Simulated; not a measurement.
# Amorphous P2O5: valence band and core levels, part 4 of 7

Aim: make a small model of amorphous P2O5 and see how disorder spreads its core levels and valence spectrum.

DFT, PBEsol, plane-wave PAW, scalar-relativistic; PAW set soft_1.

So far. Step 4 (Dynamics at 1210 K): Beyond half the shortest lattice vector, 4.3 Å, g(r) counts periodic images.

### Step 5. Dynamics at 300 K

A short run with the thermostat set to 300 K, starting from rest and too brief to equilibrate, lets it settle further; the cutoff and mesh are cut down, since only a plausible structure is wanted.

input.yaml reads:

```yaml
crystal:
  lattice:
    - [8.503513305, 0.0, 0.0]
    - [0.0, 8.503513305, 0.0]
    - [0.0, 0.0, 8.503513305]
  atoms:
    - { symbol: P, position: [0.4418958436, 0.4267454715, 0.3395083977] }
    - { symbol: P, position: [0.4748217207, 1.0967292688, 0.7750940147] }
    - { symbol: P, position: [0.6236115724, 0.3911696645, 0.6400726119] }
    - { symbol: P, position: [-0.0234087566, 0.4088179657, 0.8076335663] }
    - { symbol: P, position: [0.9708327713, 0.1665228066, 0.0564611614] }
    - { symbol: P, position: [0.1899259546, 0.1928085188, 0.3196956289] }
    - { symbol: P, position: [0.4900505287, 0.521229546, 0.006882133] }
    - { symbol: P, position: [0.9954141868, 0.8422603794, 0.590569617] }
    - { symbol: P, position: [0.808269617, 0.6928532997, 0.7448949866] }
    - { symbol: P, position: [0.3373437857, 0.3226997938, 0.7830492928] }
    - { symbol: P, position: [0.5517981678, 0.8542477643, 1.0534802413] }
    - { symbol: P, position: [0.7405765141, 0.9332518399, 0.350072301] }
    - { symbol: O, position: [0.152873855, 0.3284343104, 0.8016509974] }
    - { symbol: O, position: [0.9121596055, 0.9530468768, 0.4691607103] }
    - { symbol: O, position: [1.1636365007, 0.8241131471, 0.6026468575] }
    - { symbol: O, position: [0.6455924858, 0.2278283794, 0.7489375931] }
    - { symbol: O, position: [0.5528168057, 0.9905574642, 0.910219463] }
    - { symbol: O, position: [0.4723801377, 0.937637576, 0.1826439301] }
    - { symbol: O, position: [0.3369993031, 0.5510954004, 0.4069779685] }
    - { symbol: O, position: [0.1950824467, 1.0241215075, 0.3411344938] }
    - { symbol: O, position: [0.0726900942, 0.6717076148, 1.3147398607] }
    - { symbol: O, position: [0.4233741326, 1.0135762981, 0.6308278853] }
    - { symbol: O, position: [0.3632427924, 0.2608268502, 0.2910753467] }
    - { symbol: O, position: [0.1168551779, 0.7009768464, 0.0572898086] }
    - { symbol: O, position: [0.7039452974, 0.7844557154, 1.0397805227] }
    - { symbol: O, position: [0.5258755929, 0.4766992353, 0.1914855303] }
    - { symbol: O, position: [0.8863758276, 1.3338153133, 0.6868757343] }
    - { symbol: O, position: [0.8976670286, 0.8808038214, 0.7509477534] }
    - { symbol: O, position: [0.4223929686, 0.695865936, -0.0132670178] }
    - { symbol: O, position: [-0.0887456733, 0.6770079371, 0.5625274291] }
    - { symbol: O, position: [0.9556418615, 0.5729239366, 0.85637346] }
    - { symbol: O, position: [0.6212687159, 0.4916317439, 0.8934525119] }
    - { symbol: O, position: [0.720375915, 0.756332256, 0.3670032999] }
    - { symbol: O, position: [1.1272982064, 0.2251828303, 0.1490424462] }
    - { symbol: O, position: [-0.0213666634, 0.6046337992, 0.2257263542] }
    - { symbol: O, position: [0.1767795443, -0.2488192973, 0.1812648709] }
    - { symbol: O, position: [0.0561575295, 1.039522224, -0.0410114712] }
    - { symbol: O, position: [0.5893846055, 0.366106063, 0.4495765377] }
    - { symbol: O, position: [-0.0908406759, 0.3237463108, -0.0050074879] }
    - { symbol: O, position: [0.0953756305, 1.2911537799, 0.4213467657] }
    - { symbol: O, position: [0.8743886015, 0.094103639, 0.1872633333] }
    - { symbol: O, position: [0.3418483671, 0.4083682313, -0.03097161] }
kpoints:
  mp_grid: { grid: [1, 1, 1] }
scf:
  occupations: { method: fermi_dirac, width: 0.1 }
  n_extra_bands: 27
hamiltonian:
  xc: pbesol
  pseudopotentials: { kind: paw, paw: { folder: soft_1 }, xc_functional: pbe }
output:
  forces: true
basis:
  ecutwfc: 320
md:
  timestep: 1.5
  n_steps: 264
  ensemble: nvt_langevin
  temperature: 300
  seed: 2
```

Run with:

```console
$ dft run input.yaml --threads 8 --pin off --max-ram 23552MiB --backend cpu --events-out ev --progress --plain --runs-dir out
```

Numbers of over 12 decimals in the logs are rounded to 6 here.

Log:

```text
[...]
Crystal: 42 atoms, lattice volume = 614.887 Å³
Basis set: ecut = 320 eV, 8025 PW (Γ), exchange–correlation on 100×100×100 points (8 copies of the dense FFT grid, shifted against one another)
Bands: 147, of which v1, the nominal top of the filled ones, is band 120 counted from 1 (119 counted from 0)
Symmetry: 1 space group operations
k-points: 1
[...]
SCF iter   1: F=—  HF=-25698.083928 eV  |F-HF|=—  |Δ(HF+E_count)|=         —  Δρ=1.05e-1  dr2=7.35e1  ethr=3.10e-3  ⟨swp⟩=8.0  Hψ=743  notcnv=0  defer=9
[...]
SCF iter  24: F=-25680.721732 eV  HF=-25680.721732 eV  |F-HF|=2.01e-8  |Δ(HF+E_count)|=   8.73e-9  Δρ=2.34e-6  dr2=3.43e-8  ethr=1.75e-11  ⟨swp⟩=5.0  Hψ=527  notcnv=0
SCF 1 converged in 24 iterations: F = -25680.721732 eV  dr2 = 3.43e-8
[...]
md step     0: t =     0.00 fs  T =     0.0 K  F+E_penalty+E_count = -25680.72173169 eV  E_kin = 0.000000 eV  (24 SCF iters)
[...]
SCF iter  13: F=-25680.927047 eV  HF=-25680.927047 eV  |F-HF|=7.45e-9  |Δ(HF+E_count)|=   1.48e-8  Δρ=1.51e-6  dr2=1.37e-8  ethr=1.75e-11  ⟨swp⟩=5.0  Hψ=519  notcnv=0
SCF 2 converged in 13 iterations: F = -25680.927047 eV  dr2 = 1.37e-8
md step     1: t =     1.50 fs  T =    50.3 K  F+E_penalty+E_count = -25680.92704742 eV  E_kin = 0.273258 eV  (13 SCF iters)
[...]
SCF iter  15: F=-25681.469802 eV  HF=-25681.469802 eV  |F-HF|=4.59e-9  |Δ(HF+E_count)|=   2.68e-9  Δρ=1.44e-6  dr2=1.24e-8  ethr=1.75e-11  ⟨swp⟩=5.0  Hψ=473  notcnv=0
SCF 3 converged in 15 iterations: F = -25681.469802 eV  dr2 = 1.24e-8
[...]
md step     2: t =     3.00 fs  T =   165.0 K  F+E_penalty+E_count = -25681.46980176 eV  E_kin = 0.895680 eV  (15 SCF iters)
[... from here on, the SCF cycles and remarks between the steps are left out ...]
md step     3: t =     4.50 fs  T =   309.4 K  F+E_penalty+E_count = -25682.17488774 eV  E_kin = 1.679861 eV  (15 SCF iters)
md step     4: t =     6.00 fs  T =   406.7 K  F+E_penalty+E_count = -25682.83052803 eV  E_kin = 2.208152 eV  (15 SCF iters)
md step     5: t =     7.50 fs  T =   498.0 K  F+E_penalty+E_count = -25683.31088359 eV  E_kin = 2.703646 eV  (10 SCF iters)
md step     6: t =     9.00 fs  T =   526.3 K  F+E_penalty+E_count = -25683.58011105 eV  E_kin = 2.857488 eV  (10 SCF iters)
md step     7: t =    10.50 fs  T =   543.9 K  F+E_penalty+E_count = -25683.68821563 eV  E_kin = 2.952689 eV  (10 SCF iters)
md step     8: t =    12.00 fs  T =   550.7 K  F+E_penalty+E_count = -25683.73934347 eV  E_kin = 2.989486 eV  (10 SCF iters)
md step     9: t =    13.50 fs  T =   575.8 K  F+E_penalty+E_count = -25683.79858837 eV  E_kin = 3.126094 eV  (9 SCF iters)
md step    10: t =    15.00 fs  T =   584.0 K  F+E_penalty+E_count = -25683.85451582 eV  E_kin = 3.170480 eV  (13 SCF iters)
md step    11: t =    16.50 fs  T =   571.6 K  F+E_penalty+E_count = -25683.85658343 eV  E_kin = 3.103374 eV  (9 SCF iters)
md step    12: t =    18.00 fs  T =   546.8 K  F+E_penalty+E_count = -25683.78460598 eV  E_kin = 2.968796 eV  (10 SCF iters)
md step    13: t =    19.50 fs  T =   530.5 K  F+E_penalty+E_count = -25683.68054837 eV  E_kin = 2.880067 eV  (10 SCF iters)
md step    14: t =    21.00 fs  T =   504.3 K  F+E_penalty+E_count = -25683.59147548 eV  E_kin = 2.737948 eV  (10 SCF iters)
md step    15: t =    22.50 fs  T =   500.1 K  F+E_penalty+E_count = -25683.56365789 eV  E_kin = 2.715137 eV  (10 SCF iters)
md step    16: t =    24.00 fs  T =   514.6 K  F+E_penalty+E_count = -25683.61124922 eV  E_kin = 2.793839 eV  (10 SCF iters)
md step    17: t =    25.50 fs  T =   505.2 K  F+E_penalty+E_count = -25683.69818619 eV  E_kin = 2.742637 eV  (9 SCF iters)
md step    18: t =    27.00 fs  T =   492.9 K  F+E_penalty+E_count = -25683.78410367 eV  E_kin = 2.675713 eV  (10 SCF iters)
md step    19: t =    28.50 fs  T =   502.4 K  F+E_penalty+E_count = -25683.84548652 eV  E_kin = 2.727242 eV  (10 SCF iters)
md step    20: t =    30.00 fs  T =   524.9 K  F+E_penalty+E_count = -25683.86239358 eV  E_kin = 2.849537 eV  (13 SCF iters)
md step    21: t =    31.50 fs  T =   525.5 K  F+E_penalty+E_count = -25683.83838500 eV  E_kin = 2.852774 eV  (10 SCF iters)
md step    22: t =    33.00 fs  T =   527.1 K  F+E_penalty+E_count = -25683.83792870 eV  E_kin = 2.861620 eV  (9 SCF iters)
md step    23: t =    34.50 fs  T =   529.8 K  F+E_penalty+E_count = -25683.89989552 eV  E_kin = 2.876139 eV  (9 SCF iters)
md step    24: t =    36.00 fs  T =   547.7 K  F+E_penalty+E_count = -25683.99669250 eV  E_kin = 2.973361 eV  (10 SCF iters)
md step    25: t =    37.50 fs  T =   564.4 K  F+E_penalty+E_count = -25684.05347342 eV  E_kin = 3.064194 eV  (9 SCF iters)
md step    26: t =    39.00 fs  T =   572.6 K  F+E_penalty+E_count = -25684.02734260 eV  E_kin = 3.108533 eV  (10 SCF iters)
md step    27: t =    40.50 fs  T =   542.1 K  F+E_penalty+E_count = -25683.95651718 eV  E_kin = 2.943117 eV  (9 SCF iters)
md step    28: t =    42.00 fs  T =   525.1 K  F+E_penalty+E_count = -25683.91169951 eV  E_kin = 2.850459 eV  (9 SCF iters)
md step    29: t =    43.50 fs  T =   518.3 K  F+E_penalty+E_count = -25683.94255756 eV  E_kin = 2.813734 eV  (9 SCF iters)
md step    30: t =    45.00 fs  T =   536.5 K  F+E_penalty+E_count = -25684.03944640 eV  E_kin = 2.912840 eV  (13 SCF iters)
md step    31: t =    46.50 fs  T =   552.6 K  F+E_penalty+E_count = -25684.16682842 eV  E_kin = 2.999978 eV  (9 SCF iters)
md step    32: t =    48.00 fs  T =   542.8 K  F+E_penalty+E_count = -25684.27263325 eV  E_kin = 2.946707 eV  (10 SCF iters)
md step    33: t =    49.50 fs  T =   554.7 K  F+E_penalty+E_count = -25684.32011409 eV  E_kin = 3.011525 eV  (9 SCF iters)
md step    34: t =    51.00 fs  T =   514.5 K  F+E_penalty+E_count = -25684.29497229 eV  E_kin = 2.793290 eV  (9 SCF iters)
md step    35: t =    52.50 fs  T =   507.1 K  F+E_penalty+E_count = -25684.21753611 eV  E_kin = 2.752745 eV  (9 SCF iters)
md step    36: t =    54.00 fs  T =   487.7 K  F+E_penalty+E_count = -25684.16802028 eV  E_kin = 2.647632 eV  (10 SCF iters)
md step    37: t =    55.50 fs  T =   479.3 K  F+E_penalty+E_count = -25684.23752809 eV  E_kin = 2.602017 eV  (9 SCF iters)
md step    38: t =    57.00 fs  T =   493.3 K  F+E_penalty+E_count = -25684.41514617 eV  E_kin = 2.678071 eV  (10 SCF iters)
md step    39: t =    58.50 fs  T =   522.5 K  F+E_penalty+E_count = -25684.60671297 eV  E_kin = 2.836464 eV  (9 SCF iters)
[...]
md step    45: t =    67.50 fs  T =   494.9 K  F+E_penalty+E_count = -25684.75415394 eV  E_kin = 2.686608 eV  (9 SCF iters)
md step    46: t =    69.00 fs  T =   488.0 K  F+E_penalty+E_count = -25684.84668075 eV  E_kin = 2.649542 eV  (9 SCF iters)
md step    47: t =    70.50 fs  T =   505.9 K  F+E_penalty+E_count = -25684.93571926 eV  E_kin = 2.746460 eV  (9 SCF iters)
md step    48: t =    72.00 fs  T =   503.0 K  F+E_penalty+E_count = -25684.97926852 eV  E_kin = 2.730780 eV  (9 SCF iters)
md step    49: t =    73.50 fs  T =   497.4 K  F+E_penalty+E_count = -25684.96552848 eV  E_kin = 2.700566 eV  (9 SCF iters)
md step    50: t =    75.00 fs  T =   489.5 K  F+E_penalty+E_count = -25684.92762842 eV  E_kin = 2.657454 eV  (12 SCF iters)
md step    51: t =    76.50 fs  T =   477.4 K  F+E_penalty+E_count = -25684.93714819 eV  E_kin = 2.591689 eV  (10 SCF iters)
md step    52: t =    78.00 fs  T =   507.0 K  F+E_penalty+E_count = -25685.06448402 eV  E_kin = 2.752576 eV  (9 SCF iters)
md step    53: t =    79.50 fs  T =   563.1 K  F+E_penalty+E_count = -25685.26920234 eV  E_kin = 3.057259 eV  (9 SCF iters)
md step    54: t =    81.00 fs  T =   583.4 K  F+E_penalty+E_count = -25685.45271132 eV  E_kin = 3.167411 eV  (9 SCF iters)
md step    55: t =    82.50 fs  T =   591.2 K  F+E_penalty+E_count = -25685.54144315 eV  E_kin = 3.209740 eV  (8 SCF iters)
SCF iter   1: F=—  HF=-25685.508756 eV  |F-HF|=—  |Δ(HF+E_count)|=         —  Δρ=6.78e-4  dr2=4.44e-3  ethr=1.20e-5  ⟨swp⟩=3.0  Hψ=348  notcnv=0  defer=19
[...]
SCF iter   9: F=-25685.508399 eV  HF=-25685.508399 eV  |F-HF|=2.33e-8  |Δ(HF+E_count)|=   2.08e-8  Δρ=2.57e-6  dr2=3.84e-8  ethr=1.75e-11  ⟨swp⟩=4.0  Hψ=572  notcnv=0
SCF 57 converged in 9 iterations: F = -25685.508399 eV  dr2 = 3.84e-8
md step    56: t =    84.00 fs  T =   563.2 K  F+E_penalty+E_count = -25685.50839907 eV  E_kin = 3.057512 eV  (9 SCF iters)
SCF iter   1: F=—  HF=-25685.401866 eV  |F-HF|=—  |Δ(HF+E_count)|=         —  Δρ=8.21e-4  dr2=7.15e-3  ethr=1.85e-5  ⟨swp⟩=3.0  Hψ=307  notcnv=0  defer=19
[...]
SCF iter   9: F=-25685.401120 eV  HF=-25685.401120 eV  |F-HF|=2.38e-8  |Δ(HF+E_count)|=   4.93e-9  Δ
```

Run time: 4.8 min. Hardware: 8 threads of Arm Neoverse V1, shared host; peak memory 0.5 GiB.

Rows from the run:

| time (fs) | T (K) | potential (meV/atom) |
| --- | --- | --- |
| 0.0 | 0 | 0.0 |
| 27.0 | 493 | -72.9 |
| 52.5 | 507 | -83.2 |
| 79.5 | 563 | -108.3 |
| 105.0 | 481 | -103.2 |
| 132.0 | 453 | -101.8 |
| 159.0 | 568 | -138.3 |
| 184.5 | 483 | -144.1 |
| 211.5 | 415 | -147.5 |
| 237.0 | 420 | -155.3 |
| 264.0 | 357 | -157.9 |
| 291.0 | 367 | -163.6 |
| 316.5 | 402 | -175.6 |
| 343.5 | 379 | -196.9 |
| 369.0 | 396 | -198.8 |
| 396.0 | 325 | -199.3 |

Mean square displacement at the end: P 0.59 Å², O 0.59 Å².

From the last frames. The pair distribution g(r) by r; read off at these points:

| r (Å) | O–O | O–P | P–P |
| --- | --- | --- | --- |
| 0.04 | 0 | 0 | 0 |
| 0.19 | 0 | 0 | 0 |
| 0.33 | 0 | 0 | 0 |
| 0.48 | 0 | 0 | 0 |
| 0.71 | 0 | 0 | 0 |
| 0.86 | 0 | 0 | 0 |
| 1.00 | 0 | 0 | 0 |
| 1.15 | 0.824 | 0 | 0 |
| 1.30 | 0.108 | 0 | 0 |
| 1.45 | 0 | 6.40 | 0 |
| 1.60 | 0 | 12.2 | 0 |
| 1.75 | 0.478 | 1.72 | 0 |
| 1.97 | 0 | 0.470 | 0 |
| 2.12 | 0 | 0 | 0 |
| 2.27 | 0.213 | 0 | 0 |
| 2.42 | 1.81 | 0.312 | 0 |
| 2.57 | 4.91 | 0.277 | 2.43 |
| 2.72 | 1.56 | 0.310 | 0 |
| 2.86 | 0.913 | 0.223 | 2.64 |
| 3.09 | 0.326 | 0.790 | 3.83 |
| 3.24 | 0.296 | 1.29 | 0.872 |
| 3.39 | 0.733 | 0.896 | 0.299 |
| 3.53 | 0.570 | 1.30 | 0 |
| 3.68 | 0.781 | 1.51 | 0.757 |
| 3.83 | 0.871 | 0.746 | 0.622 |
| 3.98 | 1.00 | 2.10 | 0.576 |
| 4.06 | 1.33 | 1.15 | 0.0694 |
| 4.20 | 0.475 | 1.11 | 0.517 |
| 4.35 | 0.607 | 0.892 | 0.301 |
| 4.43 | 1.33 | 0.548 | 0.757 |
| 4.50 | 1.21 | 0.778 | 1.58 |
| 4.65 | 1.60 | 0.834 | 1.32 |
| 4.80 | 1.86 | 0.674 | 0.149 |
| 4.95 | 1.40 | 0.849 | 1.03 |
| 5.10 | 0.647 | 1.11 | 0.703 |
| 5.25 | 0.949 | 1.34 | 0.996 |
| 5.47 | 0.770 | 1.20 | 0.840 |
| 5.62 | 0.758 | 1.14 | 1.16 |
| 5.77 | 1.07 | 0.948 | 0.790 |
| 5.92 | 0.841 | 1.14 | 1.04 |

Beyond half the shortest lattice vector, 4.3 Å, g(r) counts periodic images.

Numbers from this step:

```yaml
free_energy: -25689.0925 eV
energy_at_zero_smearing: -25688.9902 eV
smearing_term_ts: 0.2047 eV
fermi_energy: 2.370 eV
gap_by_band_count: 0.2768 eV
```

[end of part 4 of 7]

[Logs are printed without paths, hosts, clocks, repeated set-up lines and the standing remarks that a program may print on its own settings, such as how far it seeks lower states.]

[Hosts, paths, dates, database ids (printed as entryN), source tags and the programs' standing remarks are cut or masked in the printed files.]

[Maps of the electrostatic potential energy from the program leave out the sawtooth potential of an applied field or a dipole correction, so their vacuum need not be flat; work functions include it.]
